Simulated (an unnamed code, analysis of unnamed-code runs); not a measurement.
**F adatom (hollow) on monolayer PtSe2**

What does the F adatom (hollow) do on monolayer PtSe2: height, moment, energy and levels? Model: a cell of 27 host atoms with 1 F put in.

Calculated with the unnamed code; plane-wave PAW DFT, PBEsol; supercells relaxed in a periodic cell with vacuum, the primitive cell and the final single points with the Coulomb interaction cut along the normal.

The database entry behind the starting cell has ideal inner coordinates that were not refined, so it need not match the best structure at ambient conditions.

**1. Starting point**

The cell holds 28 atoms: 9 Pt, 18 Se and 1 F. Cell: a = 11.104 Å, b = 11.104 Å, c = 37.000 Å, α = 90.0°, β = 90.0°, γ = 120.0°. It derives from PtSe2 (PtSe2 monolayer (from P-3m1)), repeated 3×3×1. Vacuum lies along c. Nearest the centre at fractional (0.778, 0.556, 0.568): F28 at 0.00 Å, Se8 at 2.45 Å, Se26 at 2.45 Å, Se23 at 2.45 Å, Pt22 at 2.50 Å, Se27 at 4.36 Å, Se24 at 4.36 Å, Se15 at 4.36 Å.

Coordinates:

```xyz
28
Lattice="11.1039 0.0000 0.0000 -5.5520 9.6163 0.0000 0.0000 0.0000 37.0000" Properties=species:S:1:pos:R:3
Pt    0.0000    2.1369   18.5000
Se    0.0000    0.0000   19.7950
Se    1.8507    1.0685   17.2050
Pt   -1.8507    5.3424   18.5000
Se   -1.8507    3.2054   19.7950
Se    0.0000    4.2739   17.2050
Pt   -3.7013    8.5478   18.5000
Se   -3.7013    6.4108   19.7950
Se   -1.8507    7.4793   17.2050
Pt    3.7013    2.1369   18.5000
Se    3.7013    0.0000   19.7950
Se    5.5520    1.0685   17.2050
Pt    1.8507    5.3424   18.5000
Se    1.8507    3.2054   19.7950
Se    3.7013    4.2739   17.2050
Pt    0.0000    8.5478   18.5000
Se    0.0000    6.4108   19.7950
Se    1.8507    7.4793   17.2050
Pt    7.4026    2.1369   18.5000
Se    7.4026    0.0000   19.7950
Se    9.2533    1.0685   17.2050
Pt    5.5520    5.3424   18.5000
Se    5.5520    3.2054   19.7950
Se    7.4026    4.2739   17.2050
Pt    3.7013    8.5478   18.5000
Se    3.7013    6.4108   19.7950
Se    5.5520    7.4793   17.2050
F     5.5520    5.3424   21.0005
```

The cell's shortest repeat is 11.1 Å.

**2. The perfect sheet**

One layer is cut from the bulk crystal and relaxed, atoms and in-plane cell, with the Coulomb interaction cut along the normal so that the layer doesn't feel its images.

cell/input.yaml

```yaml
crystal:
  lattice:
    - [3.724, 0.0, 0.0]
    - [-1.862, 3.225079, 0.0]
    - [0.0, 0.0, 26.531]
  atoms:
    - { symbol: Pt, position: [0.3333333, 0.6666667, 0.5] }
    - { symbol: Se, position: [0.0, 0.0, 0.5476989] }
    - { symbol: Se, position: [0.6666667, 0.3333333, 0.4523011] }
  periodic: [true, true, false]
basis:
  ecutwfc: 420
  xc_grid: 2
hamiltonian:
  xc: pbesol
kpoints:
  mp_grid: { grid: [10, 10, 1] }
scf:
  occupations: { method: fermi_dirac, width: 0.02 }
  max_iter: 80
relax:
  f_tol: 0.005
  max_steps: 60
  cell: {}
output:
  forces: true
checkpoint:
  write: "../cell.run"
  compress: false
  write_wavefunctions: false
  write_every: 100000
```

On the command line:

```
dft run input.yaml --threads 4 --pin off --max-ram 15073MiB --backend cpu --events-out ev --progress --plain --runs-dir out
```

Numbers of over 12 decimals in the logs are rounded to 6 here.

Log:

```text
[... repeated set-up lines and file paths are left out, and long positions are rounded to six places ...]
Warning: crystal.periodic: the lattice vector that does not repeat stood 0.000° off the slab's normal, 26.531 Å along it as the deck builds it. [...]
crystal.periodic: the lattice vector that does not repeat stood 0.000° off the slab's normal, 26.531 Å along it as the deck builds it. [...]
Engine: dft, aarch64-unknown-linux-gnu
Pseudopotentials: kind: paw
Pseudopotential: Pt, paw, valence charge 18, recommended cutoff 420 eV (normal), Pt.paw
Pseudopotential: Se, paw, valence charge 16, recommended cutoff 420 eV (normal), Se.paw
Functional definition: PBEsol
  exchange = pbesol_x
  correlation = pbesol_c
Crystal: 3 atoms, lattice volume = 346.638 Å³
Basis set: ecut = 420 eV, 6817 PW (Γ), exchange–correlation on 50×50×400 points (8 copies of the dense FFT grid, shifted against one another)
Bands: 30, of which v1, the nominal top of the filled ones, is band 25 counted from 1 (24 counted from 0)
Symmetry: 12 space group operations
Space group: P-3m1 (ITA 164), of the structure as read, at distance tolerance 7.0e-5 Å
k-points: 14 of 100
Non-local potential: Pt, projectors of the file, l = 0: 3, l = 1: 2, l = 2: 2, l = 3: 1
Non-local potential: Se, projectors of the file, l = 0: 2, l = 1: 2, l = 2: 3, l = 3: 1
PAW form: soft (Blöchl's): semilocal exchange-correlation on the pseudo side does not see the compensation charge
PAW frozen core: Pt, regenerated for the run's functional, and the local potential with it (the file was generated under x = pbe(κ = 0.804, μ = 0.219515), c = pbe(β = 0.066725))
PAW frozen core: Se, regenerated for the run's functional, and the local potential with it (the file was generated under x = pbe(κ = 0.804, μ = 0.219515), c = pbe(β = 0.066725))
PAW one-centre angular grid: Pt, 590 points (default); XC on 64 Gauss nodes
PAW one-centre angular grid: Se, 590 points (default); XC on 64 Gauss nodes
Initial density: superposition of atomic densities (neutral atoms: chi_scale 0, normalization atom), corrected by the library's trained network
Initial wavefunctions: pseudopotential atomic-orbital guess
Functional: x = pbesol(κ = 0.804, μ = 0.123457), c = pbesol(β = 0.046)
SCF iter   1: F=—  HF=-23233.341665 eV  |F-HF|=—  |Δ(HF+E_count)|=         —  Δρ=1.62e-3  dr2=8.40e-3  ethr=1.77e-3  ⟨swp⟩=14.9  Hψ=2815  notcnv=0
preconditioner: auto → Resta (q_TF=auto, 1.976 Å⁻¹)  ε∞=2.0  [insulator: Δε(μ)=1.493 eV  Ē_g=9.555 eV  σ=0.020 eV  W_gap=1.00  n_scr=36 (ndim 8)  ℏωp=9.4 eV  f_vac=0.787  D(μ)=0.00/eV (n_scr^D=0)  ε∞_Penn≈2.0  vacuum switching on, ρ_ref=6.6e-3 e/Å³]
[...]
relax step   1: F+E_penalty+E_count = -23233.33506041 eV  Δ(F+E_penalty+E_count) = +0.000e0 eV  max|allowed force component| = 1.975e-1 eV/Å  Δτ_max = 0.0000 Å  P = -0.033 N/m  Ω = 346.638 Å³  fix = [c, alpha, beta]  reactions: c -0.000 N/m  (7 SCF iters, dr2 threshold 1.00e-7 eV, accepted)
[...]
relax step   2: F+E_penalty+E_count = -23233.33724602 eV  Δ(F+E_penalty+E_count) = -2.186e-3 eV  max|allowed force component| = 2.196e-1 eV/Å  Δτ_max = 0.0495 Å  P = -0.574 N/m  Ω = 341.830 Å³  energy of the carried Pulay correction = +1.753e-4 eV  fix = [c, alpha, beta]  reactions: c -0.000 N/m  (7 SCF iters, dr2 threshold 3.00e-7 eV, accepted)
[...]
relax step   5: F+E_penalty+E_count = -23233.34113213 eV  Δ(F+E_penalty+E_count) = +1.556e-4 eV  max|allowed force component| = 1.390e-3 eV/Å  Δτ_max = 0.0000 Å  P = -0.030 N/m  Ω = 342.425 Å³  fix = [c, alpha, beta]  reactions: c -0.000 N/m  stress off target by 3.03e-2 N/m on what of the cell is left free  SCF on the basis re-selected at this cell (its energy is not comparable with the rows above)  (6 SCF iters)
basis re-selected at this cell: Δ(F+E_penalty+E_count) = +1.556e-4 eV, ΔP = +0.000 N/m vs the last step (what re-selecting the basis moved, of the pressure what is left beyond the Pulay correction that the steps carried, after the strain that the cell walked [...]
SCF converged after 6 iterations
Free energy (F): -23233.341132 eV
Harris-Foulkes:  -23233.341132 eV  (|F-HF|=2.91e-11)
Internal energy: -23233.341132 eV  (E = F + TS)
E sigma→0 (E₀):  -23233.341132 eV
Fermi energy:    -5.002470 eV
--- Per-component energies (eV) ---
  E_band       = -1852.650942
  E_kinetic    = 874.442881
  E_local      = -119240.572966  (includes V_loc(G=0)·N_el)
  E_nonlocal   = -981.594882
  E_hartree    = 58925.556948
  E_xc         = -466.688711
  E_vxc        = -498.146735  (∫ρ·V_xc dr)
  E_paw        = -13053.181658  (= ΣΔE_a)
  E_vpaw       = 142.107833  (= ΣTr[D̂ρ^β])
  E_aug_tail   = -0.000992  (compensation charges beyond the density's cutoff)
  E_ewald      = 50706.394366
  E_core_change = 2.303882  (= ΣΔE_core)
  E_smearing   = -0.000000  (= −TS)
  E_closure    = -0.000000  (closes the sum)
  Σ components = -23233.341132   (vs F -23233.341132, Δ=0.00e0)
--- Forces (eV/Å), atoms counted from 1 ---
  atom   1  Pt     0.00000000     0.00000000     0.00000000
  atom   2  Se     0.00000000     0.00000000    -0.00139000
  atom   3  Se    -0.00000000    -0.00000000     0.00139000
  max |Σ_I F_I| component: 4.63e-18 eV/Å
--- 2D stress c σ (N/m, compression-positive) ---
       -0.030252      -0.000000       0.000000
        0.000000      -0.030252       0.000000
        0.000000       0.000000      -0.000000
  P = ½ c Tr σ = -0.0303 N/m
--- Relaxed structure (4 steps of the walk, 4 accepted, 1 SCFs on fresh bases) ---
  F+E_penalty+E_count = -23233.34113213 eV   max|allowed force component| = 1.390e-3 eV/Å   (the final SCF, on the basis selected at the relaxed cell)
  cell:  # Å, volume = 342.4254 Å³
    - [3.701302, 0, 0]
    - [-1.850651, 3.205421, 0]
    - [0, 0, 28.861998]
  atoms:
    - { symbol: Pt, position: [0.333333, 0.666667, 0.459618] }
    - { symbol: Se, position: [5.856737280359967e-19, 0, 0.504486] }
    - { symbol: Se, position: [0.666667, 0.333333, 0.414751] }
```

Wall time 8.1 s (4 threads of Arm Neoverse V2, shared host); peak memory 0.69 GiB.

The in-plane vectors went from 3.724 and 3.724 Å, as in the bulk, to 3.701 and 3.701 Å; the layer is 2.59 Å thick between its outer atoms.

**3. Does the sheet stay flat and symmetric?**

The defect-free supercell is relaxed from atoms displaced by 0.08 Å at random. A buckling or a charge-density wave of the sheet itself would otherwise be counted to the defect.

pristine.relax/input.yaml

```yaml
crystal:
  lattice:
    - [11.1039046446, 0.0, 0.0]
    - [-5.5519523223, 9.6162635034, 0.0]
    - [0.0, 0.0, 15.0]
  atoms:
    - { symbol: Pt, position: [0.1111111111, 0.2222222222, 0.5] }
    - { symbol: Se, position: [0.0, 0.0, 0.5863311488] }
    - { symbol: Se, position: [0.2222222222, 0.1111111111, 0.4136688512] }
    - { symbol: Pt, position: [0.1111111111, 0.5555555556, 0.5] }
[... 17 atom lines left out ...]
    - { symbol: Pt, position: [0.7777777778, 0.5555555556, 0.5] }
    - { symbol: Se, position: [0.6666666667, 0.3333333333, 0.5863311488] }
    - { symbol: Se, position: [0.8888888889, 0.4444444444, 0.4136688512] }
    - { symbol: Pt, position: [0.7777777778, 0.8888888889, 0.5] }
    - { symbol: Se, position: [0.6666666667, 0.6666666667, 0.5863311488] }
    - { symbol: Se, position: [0.8888888889, 0.7777777778, 0.4136688512] }
basis:
  ecutwfc: 420
  xc_grid: 2
hamiltonian:
  xc: pbesol
kpoints:
  mp_grid: { grid: [2, 2, 1] }
scf:
  occupations: { method: fermi_dirac, width: 0.01 }
  max_iter: 80
output:
  forces: true
relax:
  f_tol: 0.015
  max_steps: 100
  random_displacement: { amplitude: 0.08, seed: 4487 }
```

Log:

```text
[...]
Crystal: 27 atoms, lattice volume = 1601.671 Å³
Basis set: ecut = 420 eV, 31365 PW (Γ), exchange–correlation on 150×150×216 points (8 copies of the dense FFT grid, shifted against one another)
Bands: 270, of which v1, the nominal top of the filled ones, is band 225 counted from 1 (224 counted from 0)
Symmetry: 1 space group operations
k-points: 4
[...]
SCF iter   1: F=—  HF=-209098.892786 eV  |F-HF|=—  |Δ(HF+E_count)|=         —  Δρ=2.41e-3  dr2=9.89e-2  ethr=1.77e-3  ⟨swp⟩=7.5  Hψ=3794  notcnv=0  defer=107
[...]
SCF iter   8: F=-209098.868785 eV  HF=-209098.868783 eV  |F-HF|=1.20e-6  |Δ(HF+E_count)|=   3.91e-6  Δρ=9.63e-6  dr2=1.93e-6  ethr=1.25e-9  ⟨swp⟩=4.0  Hψ=3255  notcnv=0
SCF 1 converged in 8 iterations: F = -209098.868785 eV  dr2 = 1.93e-6
[...]
- { symbol: Pt, position: [0.111332, 0.556357, 0.500517] }
    - { symbol: Se, position: [0.000222, 0.334135, 0.586764] }
    - { symbol: Se, position: [0.222448, 0.445249, 0.414261] }
    - { symbol: Pt, position: [0.111331, 0.889688, 0.500538] }
    - { symbol: Se, position: [0.000219, 0.667456, 0.586781] }
    - { symbol: Se, position: [0.222436, 0.778585, 0.414274] }
    - { symbol: Pt, position: [0.444667, 0.223025, 0.500527] }
    - { symbol: Se, position: [0.333563, 0.000802, 0.586779] }
    - { symbol: Se, position: [0.555769, 0.111913, 0.414270] }
    - { symbol: Pt, position: [0.444669, 0.556361, 0.500515] }
[...]
- { symbol: Pt, position: [0.444664, 0.889691, 0.500518] }
[...]
- { symbol: Pt, position: [0.777997, 0.223024, 0.500518] }
[...]
- { symbol: Pt, position: [0.777997, 0.556356, 0.500529] }
    - { symbol: Se, position: [0.666889, 0.334131, 0.586779] }
    - { symbol: Se, position: [0.889105, 0.445250, 0.414271] }
    - { symbol: Pt, position: [0.777999, 0.889693, 0.500524] }
    - { symbol: Se, position: [0.666883, 0.667469, 0.586774] }
    - { symbol: Se, position: [0.889116, 0.778580, 0.414282] }
[key lines of the parts left out:]
SCF converged after 6 iterations
Free energy (F): -209100.060348 eV
Fermi energy:    1.188770 eV
```

The job ended after 1.8 min (4 threads; peak memory 6.5 GiB).

A first try of the k-points missed the dense mesh's energy by 35 meV an atom, so the mesh was refined. At a 2×2×1 Γ-centred mesh the symmetric supercell lies within 1 meV an atom of the primitive cell's dense mesh.

It returns to the energy of the symmetric cell, so the symmetric sheet is kept as the host.

**4. Band edges against the vacuum level**

With the interaction cut along the normal, the potential far from the sheet is the zero of energy, so band edges and defect states of different cells share one scale, as long as a cell has no dipole along the normal.

host/input.yaml

```yaml
crystal:
  lattice:
    - [3.7013015482, 0.0, 0.0]
    - [-1.8506507741, 3.2054211678, 0.0]
    - [0.0, 0.0, 37.0]
  atoms:
    - { symbol: Pt, position: [0.3333333333, 0.6666666667, 0.5] }
    - { symbol: Se, position: [0.0, 0.0, 0.5349991144] }
    - { symbol: Se, position: [0.6666666667, 0.3333333333, 0.4650008856] }
  periodic: [true, true, false]
basis:
  ecutwfc: 420
  xc_grid: 2
hamiltonian:
  xc: pbesol
kpoints:
  mp_grid: { grid: [6, 6, 1] }
  band_path: { path: [VBM, CBM], npoints: 1 }
scf:
  occupations: { method: fixed }
  max_iter: 80
output:
  forces: true
  eigenvalues: true
  write_potential: true
  volumetric_format: npy
```

Log:

```text
[...]
Crystal: 3 atoms, lattice volume = 438.977 Å³
Basis set: ecut = 420 eV, 8619 PW (Γ), exchange–correlation on 50×50×500 points (8 copies of the dense FFT grid, shifted against one another)
Bands: 30, of which v1, the nominal top of the filled ones, is band 25 counted from 1 (24 counted from 0)
Symmetry: 12 space group operations
[...]
k-points: 7 of 36
[...]
SCF iter   1: F=—  HF=-23233.347342 eV  |F-HF|=—  |Δ(HF+E_count)|=         —  Δρ=1.38e-3  dr2=7.30e-3  ethr=1.77e-3  ⟨swp⟩=6.7  Hψ=938  notcnv=0  defer=21
[...]
SCF iter   7: F=-23233.340018 eV  HF=-23233.340018 eV  |F-HF|=1.97e-8  |Δ(HF+E_count)|=   2.50e-7  Δρ=2.50e-6  dr2=4.02e-8  ethr=2.00e-10  ⟨swp⟩=32.7  Hψ=2506  notcnv=0
SCF 1 converged in 7 iterations: F = -23233.340018 eV  dr2 = 4.02e-8
[...]
NSCF: frozen V_eff on 7 k-points
[...]
WARN: The input density's exchange-correlation potential varies sharply where the density is thin. Do not read a vacuum level from v_tot or v_xc, or from such a field of the output density. [...]
SCF converged after 7 iterations
Free energy (F): -23233.340018 eV
[...]
Internal energy: -23233.340018 eV  (E = F + TS)
E sigma→0 (E₀):  -23233.340018 eV
Fermi energy:    -5.745071 eV
[...]
--- Forces (eV/Å), atoms counted from 1 ---
  atom   1  Pt     0.00000000     0.00000000     0.00000000
  atom   2  Se     0.00000000    -0.00000000    -0.01443827
  atom   3  Se    -0.00000000     0.00000000     0.01443827
  max |Σ_I F_I| component: 2.31e-18 eV/Å
--- Band table (eV; the first three rows and the last of 7) ---
[...]
[... further k-points left out ...]
  ° read free of the cell's end (the report's vacuum.weakly_bound_levels)
```

It took 5.7 s on 4 threads; peak memory 0.74 GiB.

The band edges were searched for over the zone, on the density of this mesh. The valence top lies 5.74 eV and the conduction bottom 4.35 eV below the vacuum level: a gap of 1.39 eV.

[end of part 1 of 3]

[Logs are printed without paths, hosts, clocks, repeated set-up lines and the standing remarks that a program may print on its own settings, such as how far it seeks lower states.]

[Hosts, paths, dates, database ids (printed as entryN), source tags and the programs' standing remarks are cut or masked in the printed files.]

[Maps of the electrostatic potential energy from the unnamed code leave out the sawtooth potential of an applied field or a dipole correction, so their vacuum need not be flat.]
